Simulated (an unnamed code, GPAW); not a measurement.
# Optical response of BaLiClF2 (model structure)

Wanted: where BaLiClF2 (model structure) starts to absorb, how strongly, and its refractive index. The cell was made here by substitution or stacking, whether or not such a phase is known. It was built so: 1 of the 3 F atoms of the cell replaced by Cl in the Pm-3m structure of BaLiF3. The cell is first relaxed with the unnamed code.

Main program and level: GPAW 26.7.0; DFT, PBE, plane-wave PAW (GPAW data sets), scalar-relativistic, RPA, optical limit.

## 1. The structure

The structure is tetragonal, space group P4/mmm (No. 123). The conventional cell has a = 4.303 Å, b = 4.303 Å, c = 4.303 Å, α = 90.00°, β = 90.00°, γ = 90.00°. Nearest to Ba lie 8 F at 3.04 Å and 4 Cl at 3.04 Å. Cl has 2 Li at 2.15 Å and 4 Ba at 3.04 Å nearest. Nearest to F lie 2 Li at 2.15 Å and 4 Ba at 3.04 Å. Li has 4 F at 2.15 Å and 2 Cl at 2.15 Å nearest. 1 of the 3 F atoms of the cell replaced by Cl in the Pm-3m structure of BaLiF3. Farther neighbours and most contacts between anions are not listed.

## 2. Relaxation

The structure was built or cut out here, so it is relaxed before any spectrum is computed.

This step: DFT, PBE, plane-wave PAW, default files, scalar-relativistic, relaxation (unnamed code).

input.yaml

```yaml
crystal:
  lattice:
    - [4.30285704, 0.0, 0.0]
    - [0.0, 4.30285704, 0.0]
    - [0.0, 0.0, 4.30285704]
  atoms:
    - { symbol: Ba, position: [0.0, 0.0, 0.0] }
    - { symbol: Cl, position: [0.5, 0.0, 0.5] }
    - { symbol: F, position: [0.5, 0.5, 0.0] }
    - { symbol: F, position: [0.0, 0.5, 0.5] }
    - { symbol: Li, position: [0.5, 0.5, 0.5] }
kpoints:
  mp_grid: { grid: [5, 5, 5] }
scf:
  occupations: { method: fermi_dirac, width: 0.05 }
hamiltonian:
  xc: pbe
output:
  forces: true
  stress: true
relax:
  f_tol: 0.02
  max_steps: 50
  cell: {}
```

Command:

```bash
$ dft run input.yaml --threads 1 --pin off --max-ram 4096MiB --backend cpu --events-out ev --progress --plain --runs-dir out
```

Numbers of over 12 decimals in the logs are rounded to 6 here.

The log of the run:

```text
Engine: dft, x86_64-unknown-linux-gnu
Pseudopotentials: kind: paw
Pseudopotential: Ba, paw, valence charge 10, recommended cutoff 420 eV (normal), Ba.paw
Pseudopotential: Cl, paw, valence charge 7, recommended cutoff 420 eV (normal), Cl.paw
Pseudopotential: F, paw, valence charge 7, recommended cutoff 420 eV (normal), F.paw
Pseudopotential: Li, paw, valence charge 3, recommended cutoff 420 eV (normal), Li.paw
Functional definition: PBE
  parameter kappa = 0.804
  parameter beta = 0.066725
  exchange = pbe_x(kappa = kappa, mu = beta*pi^2/3)
  correlation = pbe_c(beta = beta)
Crystal: 5 atoms, lattice volume = 79.666 Å³
Basis set: ecut = 420 eV, 1551 PW (Γ), exchange–correlation on 60×60×60 points (8 copies of the dense FFT grid, shifted against one another)
Bands: 22, of which v1, the nominal top of the filled ones, is band 17 counted from 1 (16 counted from 0)
Symmetry: 16 space group operations
Space group: P4/mmm (ITA 123), of the structure as read, at distance tolerance 4.3e-5 Å
k-points: 18 of 125
Non-local potential: Ba, projectors of the file, l = 0: 3, l = 1: 2, l = 2: 2, l = 3: 2
Non-local potential: Cl, projectors of the file, l = 0: 2, l = 1: 2, l = 2: 2
Non-local potential: F, projectors of the file, l = 0: 2, l = 1: 2, l = 2: 1
Non-local potential: Li, projectors of the file, l = 0: 3, l = 1: 2, l = 2: 1
PAW form: soft (Blöchl's): semilocal exchange-correlation on the pseudo side does not see the compensation charge
PAW one-centre angular grid: Ba, 194 points (default); XC on 64 Gauss nodes
PAW one-centre angular grid: Cl, 110 points (default); XC on 64 Gauss nodes
PAW one-centre angular grid: F, 110 points (default); XC on 64 Gauss nodes
PAW one-centre angular grid: Li, 110 points (default); XC on 64 Gauss nodes
Initial density: superposition of atomic densities (neutral atoms: chi_scale 0, normalization atom), corrected by the library's trained network
Initial wavefunctions: pseudopotential atomic-orbital guess
Functional: x = pbe(κ = 0.804, μ = 0.219515), c = pbe(β = 0.066725)
SCF iter   1: F=—  HF=-8859.362360 eV  |F-HF|=—  |Δ(HF+E_count)|=         —  Δρ=1.39e-3  dr2=1.54e-3  ethr=1.77e-3  ⟨swp⟩=10.0  Hψ=2481  notcnv=0
preconditioner: auto → Resta (q_TF=auto, 2.367 Å⁻¹)  ε∞=3.6  [insulator: Δε(μ)=4.844 eV  Ē_g=14.074 eV  σ=0.050 eV  W_gap=1.00  n_scr=18 (ndim 8)  ℏωp=22.8 eV  f_vac=0.003  D(μ)=0.00/eV (n_scr^D=0)  ε∞_Penn≈3.6]
SCF iter   2: F=—  HF=-8859.362333 eV  |F-HF|=—  |Δ(HF+E_count)|=   2.76e-5  Δρ=9.72e-4  dr2=4.77e-4  ethr=4.52e-6  ⟨swp⟩=2.0  Hψ=811  notcnv=0  defer=1
SCF iter   3: F=—  HF=-8859.362305 eV  |F-HF|=—  |Δ(HF+E_count)|=   2.80e-5  Δρ=3.99e-4  dr2=1.30e-4  ethr=1.40e-6  ⟨swp⟩=2.1  Hψ=527  notcnv=0  defer=1
SCF iter   4: F=—  HF=-8859.362387 eV  |F-HF|=—  |Δ(HF+E_count)|=   8.24e-5  Δρ=1.96e-4  dr2=3.28e-5  ethr=3.81e-7  ⟨swp⟩=2.0  Hψ=612  notcnv=0  defer=1
SCF iter   5: F=—  HF=-8859.362821 eV  |F-HF|=—  |Δ(HF+E_count)|=   4.33e-4  Δρ=8.93e-5  dr2=6.67e-6  ethr=9.65e-8  ⟨swp⟩=2.0  Hψ=684  notcnv=0  defer=1
SCF iter   6: F=—  HF=-8859.362819 eV  |F-HF|=—  |Δ(HF+E_count)|=   1.61e-6  Δρ=1.61e-5  dr2=2.49e-7  ethr=1.96e-8  ⟨swp⟩=2.0  Hψ=603  notcnv=0  defer=1
SCF iter   7: F=-8859.362819 eV  HF=-8859.362819 eV  |F-HF|=1.10e-9  |Δ(HF+E_count)|=   3.82e-8  Δρ=2.12e-6  dr2=6.02e-9  ethr=2.94e-10  ⟨swp⟩=4.5  Hψ=1395  notcnv=0
SCF 1 converged in 7 iterations: F = -8859.362819 eV  dr2 = 6.02e-9
  greatest PAW one-centre occupation: 1.000 electrons in one spin orbital (limit 2), on the Li atom at site 4 (counted from 0), in its partial waves of l = 0
relax step   1: F+E_penalty+E_count = -8859.36281898 eV  Δ(F+E_penalty+E_count) = +0.000e0 eV  max|allowed force component| = 1.765e-29 eV/Å  Δτ_max = 0.0000 Å  P = +3.863 GPa  Ω = 79.666 Å³  (7 SCF iters, dr2 threshold 1.00e-7 eV, accepted)
Crystal: 5 atoms, lattice volume = 84.390 Å³
Basis set: ecut = 420 eV, 1671 PW (Γ), exchange–correlation on 60×60×60 points (8 copies of the dense FFT grid, shifted against one another)
Initial density: handed on by an earlier stage of this run
Initial wavefunctions: those handed on with the density
iter 1 solved again at ethr=8.33e-5 eV; its pass at ethr=3.10e-3 eV (dr2=2.83e-2 eV) is discarded
SCF iter   1: F=—  HF=-8859.429871 eV  |F-HF|=—  |Δ(HF+E_count)|=         —  Δρ=4.86e-3  dr2=2.83e-2  ethr=8.33e-5  ⟨swp⟩=1.1  Hψ=2683  notcnv=0
preconditioner: auto → Resta (q_TF=auto, 2.345 Å⁻¹)  ε∞=3.5  [insulator: Δε(μ)=4.950 eV  Ē_g=13.882 eV  σ=0.050 eV  W_gap=1.00  n_scr=18 (ndim 8)  ℏωp=22.1 eV  f_vac=0.006  D(μ)=0.00/eV (n_scr^D=0)  ε∞_Penn≈3.5]
SCF iter   2: F=—  HF=-8859.421962 eV  |F-HF|=—  |Δ(HF+E_count)|=   7.91e-3  Δρ=2.90e-3  dr2=4.38e-3  ethr=8.31e-5  ⟨swp⟩=2.2  Hψ=648  notcnv=0
SCF iter   3: F=—  HF=-8859.420687 eV  |F-HF|=—  |Δ(HF+E_count)|=   1.27e-3  Δρ=1.03e-3  dr2=1.60e-3  ethr=1.29e-5  ⟨swp⟩=2.4  Hψ=678  notcnv=0
SCF iter   4: F=—  HF=-8859.420113 eV  |F-HF|=—  |Δ(HF+E_count)|=   5.74e-4  Δρ=2.54e-4  dr2=4.54e-5  ethr=4.71e-6  ⟨swp⟩=2.1  Hψ=611  notcnv=0
SCF iter   5: F=—  HF=-8859.420739 eV  |F-HF|=—  |Δ(HF+E_count)|=   6.26e-4  Δρ=4.31e-5  dr2=1.32e-6  ethr=1.33e-7  ⟨swp⟩=2.0  Hψ=691  notcnv=0
SCF iter   6: F=-8859.420740 eV  HF=-8859.420740 eV  |F-HF|=4.95e-8  |Δ(HF+E_count)|=   6.65e-7  Δρ=8.21e-6  dr2=8.48e-8  ethr=1.47e-9  ⟨swp⟩=4.9  Hψ=1564  notcnv=0
SCF 2 converged in 6 iterations: F = -8859.420740 eV  dr2 = 8.48e-8
relax step   2: F+E_penalty+E_count = -8859.42074004 eV  Δ(F+E_penalty+E_count) = -5.792e-2 eV  max|allowed force component| = 2.081e-30 eV/Å  Δτ_max = 0.0000 Å  P = +0.225 GPa  Ω = 84.390 Å³  energy of the carried Pulay correction = -8.602e-3 eV  (6 SCF iters, dr2 threshold 5.00e-7 eV, accepted)
Crystal: 5 atoms, lattice volume = 84.740 Å³
Basis set: ecut = 420 eV, 1687 PW (Γ), exchange–correlation on 60×60×60 points (8 copies of the dense FFT grid, shifted against one another)
iter 1 solved again at ethr=2.70e-6 eV; its pass at ethr=3.10e-3 eV (dr2=9.19e-4 eV) is discarded
SCF iter   1: F=—  HF=-8859.429745 eV  |F-HF|=—  |Δ(HF+E_count)|=         —  Δρ=1.07e-3  dr2=9.32e-4  ethr=2.70e-6  ⟨swp⟩=2.7  Hψ=2968  notcnv=0
preconditioner: auto → Resta (q_TF=auto, 2.343 Å⁻¹)  ε∞=3.6  [insulator: Δε(μ)=4.727 eV  Ē_g=13.759 eV  σ=0.050 eV  W_gap=1.00  n_scr=18 (ndim 8)  ℏωp=22.1 eV  f_vac=0.004  D(μ)=0.00/eV (n_scr^D=0)  ε∞_Penn≈3.6]
SCF iter   2: F=—  HF=-8859.429559 eV  |F-HF|=—  |Δ(HF+E_count)|=   1.86e-4  Δρ=6.02e-4  dr2=2.41e-4  ethr=2.70e-6  ⟨swp⟩=2.2  Hψ=541  notcnv=0
SCF iter   3: F=—  HF=-8859.430156 eV  |F-HF|=—  |Δ(HF+E_count)|=   5.98e-4  Δρ=3.11e-4  dr2=6.34e-5  ethr=7.08e-7  ⟨swp⟩=2.1  Hψ=631  notcnv=0
SCF iter   4: F=—  HF=-8859.430150 eV  |F-HF|=—  |Δ(HF+E_count)|=   6.62e-6  Δρ=6.36e-5  dr2=1.96e-6  ethr=1.87e-7  ⟨swp⟩=2.0  Hψ=663  notcnv=0
SCF iter   5: F=-8859.430151 eV  HF=-8859.430151 eV  |F-HF|=9.43e-8  |Δ(HF+E_count)|=   1.36e-6  Δρ=1.18e-5  dr2=7.10e-8  ethr=1.47e-9  ⟨swp⟩=5.3  Hψ=1584  notcnv=0
SCF 3 converged in 5 iterations: F = -8859.430151 eV  dr2 = 7.10e-8
relax step   3: F+E_penalty+E_count = -8859.43015119 eV  Δ(F+E_penalty+E_count) = -9.411e-3 eV  max|allowed force component| = 5.098e-30 eV/Å  Δτ_max = 0.0000 Å  P = -0.008 GPa  Ω = 84.740 Å³  energy of the carried Pulay correction = -9.253e-3 eV  (5 SCF iters, dr2 threshold 5.00e-7 eV, accepted)
[...]
relax step   4: F+E_penalty+E_count = -8859.43145248 eV  Δ(F+E_penalty+E_count) = -1.301e-3 eV  max|allowed force component| = 1.713e-28 eV/Å  Δτ_max = 0.0000 Å  P = +0.009 GPa  Ω = 84.732 Å³  energy of the carried Pulay correction = -9.255e-3 eV  (5 SCF iters, dr2 threshold 5.00e-7 eV, accepted)
[...]
relax step   5: F+E_penalty+E_count = -8859.44701788 eV  Δ(F+E_penalty+E_count) = -1.557e-2 eV  max|allowed force component| = 1.888e-28 eV/Å  Δτ_max = 0.0000 Å  P = +0.351 GPa  Ω = 84.732 Å³  stress off target by 5.47e-1 GPa  SCF on the basis re-selected at this cell (its energy is not comparable with the rows above)  (6 SCF iters)
[...]
relax step   6: F+E_penalty+E_count = -8859.44680921 eV  Δ(F+E_penalty+E_count) = +2.087e-4 eV  max|allowed force component| = 5.049e-30 eV/Å  Δτ_max = 0.0000 Å  P = +0.016 GPa  Ω = 85.308 Å³  energy of the carried Pulay correction = -1.031e-3 eV  (5 SCF iters, dr2 threshold 5.00e-7 eV, accepted)
[...]
relax step   7: F+E_penalty+E_count = -8859.44789351 eV  Δ(F+E_penalty+E_count) = -1.084e-3 eV  max|allowed force component| = 5.187e-30 eV/Å  Δτ_max = 0.0000 Å  P = +0.025 GPa  Ω = 85.308 Å³  stress off target by 5.46e-2 GPa  SCF on the basis re-selected at this cell (its energy is not comparable with the rows above)  (6 SCF iters)
[...]
relax step   8: F+E_penalty+E_count = -8859.44782379 eV  Δ(F+E_penalty+E_count) = +6.972e-5 eV  max|allowed force component| = 1.735e-29 eV/Å  Δτ_max = 0.0000 Å  P = +0.000 GPa  Ω = 85.353 Å³  energy of the carried Pulay correction = -7.696e-5 eV  (4 SCF iters, dr2 threshold 7.45e-9 eV, accepted)
iter 1 solved again at ethr=1.50e-6 eV; its pass at ethr=3.10e-3 eV (dr2=5.11e-4 eV) is discarded
SCF iter   1: F=—  HF=-8859.447408 eV  |F-HF|=—  |Δ(HF+E_count)|=         —  Δρ=1.55e-5  dr2=3.40e-8  ethr=1.50e-6  ⟨swp⟩=2.4  Hψ=3377  notcnv=0
eigensolver tolerance schedule: the retry pair's looser diagonalisation over-reported the residual by 15029.32 of it (diagonalisation noise at an unbounded share of the residual, at the tolerance the schedule requests for it); recorded, not acted on — ethr = c·dr2/N_el stays at c = 1.0e-1
preconditioner: auto → Resta (q_TF=auto, 2.340 Å⁻¹)  ε∞=3.6  [insulator: Δε(μ)=4.663 eV  Ē_g=13.715 eV  σ=0.050 eV  W_gap=1.00  n_scr=18 (ndim 8)  ℏωp=22.0 eV  f_vac=0.005  D(μ)=0.00/eV (n_scr^D=0)  ε∞_Penn≈3.6]
SCF iter   2: F=—  HF=-8859.447920 eV  |F-HF|=—  |Δ(HF+E_count)|=   5.12e-4  Δρ=7.60e-6  dr2=5.74e-9  ethr=1.00e-10  ⟨swp⟩=3.1  Hψ=1007  notcnv=0
SCF iter   3: F=—  HF=-8859.447920 eV  |F-HF|=—  |Δ(HF+E_count)|=   3.97e-7  Δρ=4.42e-6  dr2=2.43e-9  ethr=1.69e-11  ⟨swp⟩=2.9  Hψ=577  notcnv=0
SCF iter   4: F=—  HF=-8859.447921 eV  |F-HF|=—  |Δ(HF+E_count)|=   1.96e-7  Δρ=1.14e-6  dr2=6.74e-10  ethr=7.16e-12  ⟨swp⟩=2.0  Hψ=702  notcnv=0
SCF iter   5: F=-8859.447921 eV  HF=-8859.447921 eV  |F-HF|=3.20e-10  |Δ(HF+E_count)|=  2.46e-10  Δρ=2.30e-7  dr2=3.68e-11  ethr=1.00e-12  ⟨swp⟩=3.0  Hψ=1734  notcnv=0
SCF 9 converged in 5 iterations: F = -8859.447921 eV  dr2 = 3.68e-11
relax step   9: F+E_penalty+E_count = -8859.44792051 eV  Δ(F+E_penalty+E_count) = -9.672e-5 eV  max|allowed force component| = 5.135e-29 eV/Å  Δτ_max = 0.0000 Å  P = +0.001 GPa  Ω = 85.353 Å³  stress off target by 3.63e-3 GPa  SCF on the basis re-selected at this cell (its energy is not comparable with the rows above)  (5 SCF iters)
basis re-selected at this cell: Δ(F+E_penalty+E_count) = -9.672e-5 eV, ΔP = +0.001 GPa vs the last step (what re-selecting the basis moved, of the pressure what is left beyond the Pulay correction that the steps carried, after the strain that the cell walked since its last selection, with what the two solves' SCF thresholds leave and, on support functions, any second-order correction that the steps lacked; it is no m [...]
SCF converged after 5 iterations
Free energy (F): -8859.447921 eV
Harris-Foulkes:  -8859.447921 eV  (|F-HF|=3.20e-10)
Internal energy: -8859.447921 eV  (E = F + TS)
E sigma→0 (E₀):  -8859.447921 eV
Fermi energy:    6.484106 eV
--- Per-component energies (eV) ---
  E_band       = -176.844286
  E_kinetic    = 766.416768
  E_local      = -1721.010380  (includes V_loc(G=0)·N_el)
  E_nonlocal   = 198.575089
  E_hartree    = 617.978397
  E_xc         = -448.728280
  E_vxc        = -480.074133  (∫ρ·V_xc dr)
  E_paw        = -6306.546889  (= ΣΔE_a)
  E_vpaw       = -176.712651  (= ΣTr[D̂ρ^β])
  E_aug_tail   = 0.004160  (compensation charges beyond the density's cutoff)
  E_ewald      = -1966.136786
  E_smearing   = -0.000000  (= −TS)
  E_closure    = 0.000000  (closes the sum)
  Σ components = -8859.447921   (vs F -8859.447921, Δ=0.00e0)
--- Forces (eV/Å), atoms counted from 1 ---
  atom   1  Ba     0.00000000     0.00000000     0.00000000
  atom   2  Cl     0.00000000    -0.00000000     0.00000000
  atom   3  F      0.00000000    -0.00000000     0.00000000
  atom   4  F     -0.00000000    -0.00000000    -0.00000000
  atom   5  Li     0.00000000     0.00000000     0.00000000
  max |Σ_I F_I| component: 5.88e-29 eV/Å
--- Stress (GPa, compression-positive) ---
       -0.000413       0.000000       0.000000
        0.000000       0.003633       0.000000
        0.000000       0.000000      -0.000413
  P = ⅓ Tr σ = 0.0009 GPa (0.009 kbar)
--- Relaxed structure (6 steps of the walk, 6 accepted, 3 SCFs on fresh bases) ---
  F+E_penalty+E_count = -8859.44792051 eV   max|allowed force component| = 5.135e-29 eV/Å   (the final SCF, on the basis selected at the relaxed cell)
  cell:  # Å, volume = 85.3528 Å³
    - [4.351738, 0.0, 0]
    - [0.0, 4.507048, 0.0]
    - [0, 0.0, 4.351738]
  atoms:
    - { symbol: Ba, position: [0, 0.0, 0] }
    - { symbol: Cl, position: [0.500000, 0.0, 0.500000] }
    - { symbol: F, position: [0.500000, 0.500000, 0] }
    - { symbol: F, position: [0, 0.500000, 0.500000] }
    - { symbol: Li, position: [0.500000, 0.500000, 0.500000] }
```

Wall time 13 s (1 thread of Intel Xeon Platinum 8559C (Emerald Rapids), shared host); peak memory 0.43 GiB.

Relaxation path:

```tsv
step	energy less that of the first step (eV)	largest force component (eV/Å)	pressure (GPa)	volume (Å³)
1	0.0000	0.0000	3.86	79.67
2	-0.0579	0.0000	0.23	84.39
3	-0.0673	0.0000	-0.01	84.74
4	-0.0686	0.0000	0.01	84.73
5*	-0.0842	0.0000	0.35	84.73
6	-0.0840	0.0000	0.02	85.31
7*	-0.0851	0.0000	0.02	85.31
8	-0.0850	0.0000	0.00	85.35
9*	-0.0851	0.0000	0.00	85.35
```

Relaxation steps marked * repeat the geometry before them on a plane-wave basis chosen anew for their cell, so energy and pressure can jump there.

The run keeps the 16 symmetry operations that it works with, so distortions that break them were not tested.

```tsv
conventional cell, symmetrised	before	after	change
a (Å)	4.303	4.352	+1.1 %
b (Å)	4.303	4.352	+1.1 %
c (Å)	4.303	4.507	+4.7 %
volume (Å³/atom)	15.93	17.07	+7.1 %
```

The relaxed structure:

```cif
data_structure
_symmetry_space_group_name_H-M 'P 1'
_symmetry_Int_Tables_number 1
_cell_length_a 4.3517
_cell_length_b 4.5070
_cell_length_c 4.3517
_cell_angle_alpha 90.000
_cell_angle_beta 90.000
_cell_angle_gamma 90.000
_cell_volume 85.35
loop_
_atom_site_label
_atom_site_type_symbol
_atom_site_fract_x
_atom_site_fract_y
_atom_site_fract_z
_atom_site_occupancy
Ba1 Ba 0.00000 0.00000 0.00000 1
Cl2 Cl 0.50000 0.00000 0.50000 1
F3 F 0.50000 0.50000 0.00000 1
F4 F 0.00000 0.50000 0.50000 1
Li5 Li 0.50000 0.50000 0.50000 1
```

The relaxation ends with a pressure of 0.00 GPa.

(Part 1 of 3 ends here.)

[Machine, clock and banner lines and Python warnings are left out of the logs.]

[Logs are printed without paths, hosts, clocks, repeated set-up lines and the standing remarks that a program may print on its own settings, such as how far it seeks lower states.]

[Hosts, paths, dates, database ids (printed as entryN), source tags and the programs' standing remarks are cut or masked in the printed files.]
